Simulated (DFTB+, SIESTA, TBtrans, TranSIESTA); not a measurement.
# DFTB (mio) against a PBE, DZP reference: atomic chains with a guest or a stretched bond

How far does the conductance move between the reference level (PBE, DZP, open boundaries) and DFTB (mio)?

How it was computed: SIESTA 5.4.2 with TranSIESTA and TBtrans: numerical atomic orbitals, PseudoDojo norm-conserving files converted to PSML, energy shift 0.01 Ry unless named, half-infinite leads by self-energies, 300 K. The conductance is the thermal mean of T(E) in units of G0 = 2e²/h for one cell. Reference: PBE, DZP, open boundaries. Compared level: DFTB+ 25.1 with libNEGF, self-consistent charges, mio-1-1 files. Both levels of a row ran on one geometry, relaxed or as built as listed.

What came out:

| row | junction | relaxed | channels of the lead, reference | G (G0), reference | G (G0), DFTB (mio) | ratio | r.m.s. difference of T(E), ±0.6 eV | core-min, reference |
| --- | --- | --- | --- | --- | --- | --- | --- | --- |
| 1 | C chain with one N atom in line | no | 2.00 | 1.85 | 1.90 | 1.03 | 0.046 | 2.4 |
| 2 | N2 in line between two C chains | yes | 2.00 | 1.82 | 1.84 | 1.01 | 0.020 | 1.1 |
| 3 | C chain with one S atom in line | no | 2.00 | 1.79 | 1.94 | 1.08 | 0.15 | 2.1 |
| 4 | C chain with one O atom in line | yes | 2.00 | 1.20 | 1.29 | 1.07 | 0.082 | 1.8 |
| 5 | CO in line between two C chains | yes | 2.00 | 1.19 | 1.23 | 1.04 | 0.046 | 1.5 |
| 6 | C chain with one bond drawn out by 0.8 Å | no | 2.00 | 0.494 | 0.204 | 0.414 | 0.29 | 1.6 |
| 7 | H2 in line between two C chains | yes | 2.00 | 0.0868 | 0.00242 | 0.0279 | 0.085 | 1.8 |

**Reading.** 5 of the 7 junctions come within 10 % of PBE with DZP, and 5 within a factor of 2. The geometric mean of the ratios, exp of the mean of their logarithms, is exp(−0.606) = 0.545; ratios over 1.02: 4, under 0.98: 2; without the row that departs most the mean is 0.895. The largest departure in the logarithm is row 7 (H2 in line between two C chains), a ratio of 0.0279.

Caveats: DZP is a reference here, not the truth: the basis is incomplete, most of all across vacuum, semilocal functionals misplace levels, and spin-orbit coupling is left out. No row is spin-polarised. Lone O2, N, B, C or O guests can be open-shell. Times come from shared hosts. Of the 420 sessions of this class, the number left out whole is 136, for an early edition of the runs, faulty files, no convergence, a gapped lead or one at a band edge, G over 15 % from T(E_F), a Fermi level near vacuum, forces over 9 eV/Å or a relaxation far from its end, over 0.1 electron out of balance, couplings past the next layer or a poor join to the electrodes, a rerun that disagreed, or no guest. 63 sessions, partly the same, have records that are kept apart from joined tables.

Measured cost of this study's runs, whether or not they are used above, on shared hosts:

| program | run | level | formula | atoms | k-mesh | basis | transverse mesh | hardware | runs | wall time |
| --- | --- | --- | --- | --- | --- | --- | --- | --- | --- | --- |
| SIESTA | SCF | PBE | C | 6 | 1×1×2 | DZP | 1×1 | 1 thread of Intel Xeon Platinum 8259CL at 2.50GHz (Skylake/Cascade Lake) | 2 | 13 to 18 s each |
| TranSIESTA | SCF | PBE | C16N; C16S | 17 | 1×1×2 | DZP | 1×1 | 1 thread of Intel Xeon Platinum 8259CL at 2.50GHz (Skylake/Cascade Lake) | 2 | 1.7 to 1.9 min each |
| TBtrans | transmission | PBE | C16N; C16S | 17 | 1×1×2 | DZP | 1×1 | 1 thread of Intel Xeon Platinum 8259CL at 2.50GHz (Skylake/Cascade Lake) | 2 | 9.6 to 13 s each |
| SIESTA | relaxation | PBE | C8N | 18 | 1×1×4 | DZP | – | 1 thread of Intel Xeon Platinum 8559C (Emerald Rapids) | 1 | 3.4 min |
| SIESTA | SCF | PBE | C | 6 | 1×1×2 | DZP | 1×1 | 1 thread of Intel Xeon Platinum 8559C (Emerald Rapids) | 1 | 11 s |
| TranSIESTA | SCF | PBE | C8N | 18 | 1×1×2 | DZP | 1×1 | 1 thread of Intel Xeon Platinum 8559C (Emerald Rapids) | 1 | 51 s |
| TBtrans | transmission | PBE | C8N | 18 | 1×1×2 | DZP | 1×1 | 1 thread of Intel Xeon Platinum 8559C (Emerald Rapids) | 1 | 7.2 s |
| SIESTA | relaxation | PBE | C16O; HC8 | 17 to 18 | 1×1×5 | DZP | – | 1 thread of Intel Xeon at 2.70GHz | 2 | 3.9 to 8.2 min each |
| SIESTA | SCF | PBE | C | 6 | 1×1×2 | DZP | 1×1 | 1 thread of Intel Xeon at 2.70GHz | 3 | 11 to 12 s each |
| TranSIESTA | SCF | PBE | C16O; C; HC8 | 16 to 18 | 1×1×2 | DZP | 1×1 | 1 thread of Intel Xeon at 2.70GHz | 3 | 74 to 85 s each |
| TBtrans | transmission | PBE | C16O; C; HC8 | 16 to 18 | 1×1×2 | DZP | 1×1 | 1 thread of Intel Xeon at 2.70GHz | 3 | 11 to 14 s each |
| SIESTA | relaxation | PBE | C17O | 18 | 1×1×4 | DZP | – | 2 MPI ranks of Intel Xeon Platinum 8375C at 2.90GHz (Ice Lake) | 1 | 3 min |
| SIESTA | SCF | PBE | C | 6 | 1×1×2 | DZP | 1×1 | 2 MPI ranks of Intel Xeon Platinum 8375C at 2.90GHz (Ice Lake) | 1 | 6 s |
| TranSIESTA | SCF | PBE | C17O | 18 | 1×1×2 | DZP | 1×1 | 2 MPI ranks of Intel Xeon Platinum 8375C at 2.90GHz (Ice Lake) | 1 | 33 s |
| TBtrans | transmission | PBE | C17O | 18 | 1×1×2 | DZP | 1×1 | 2 MPI ranks of Intel Xeon Platinum 8375C at 2.90GHz (Ice Lake) | 1 | 5.2 s |

Each time is that of one step. Some steps read the files of earlier runs, which need not all be listed here.
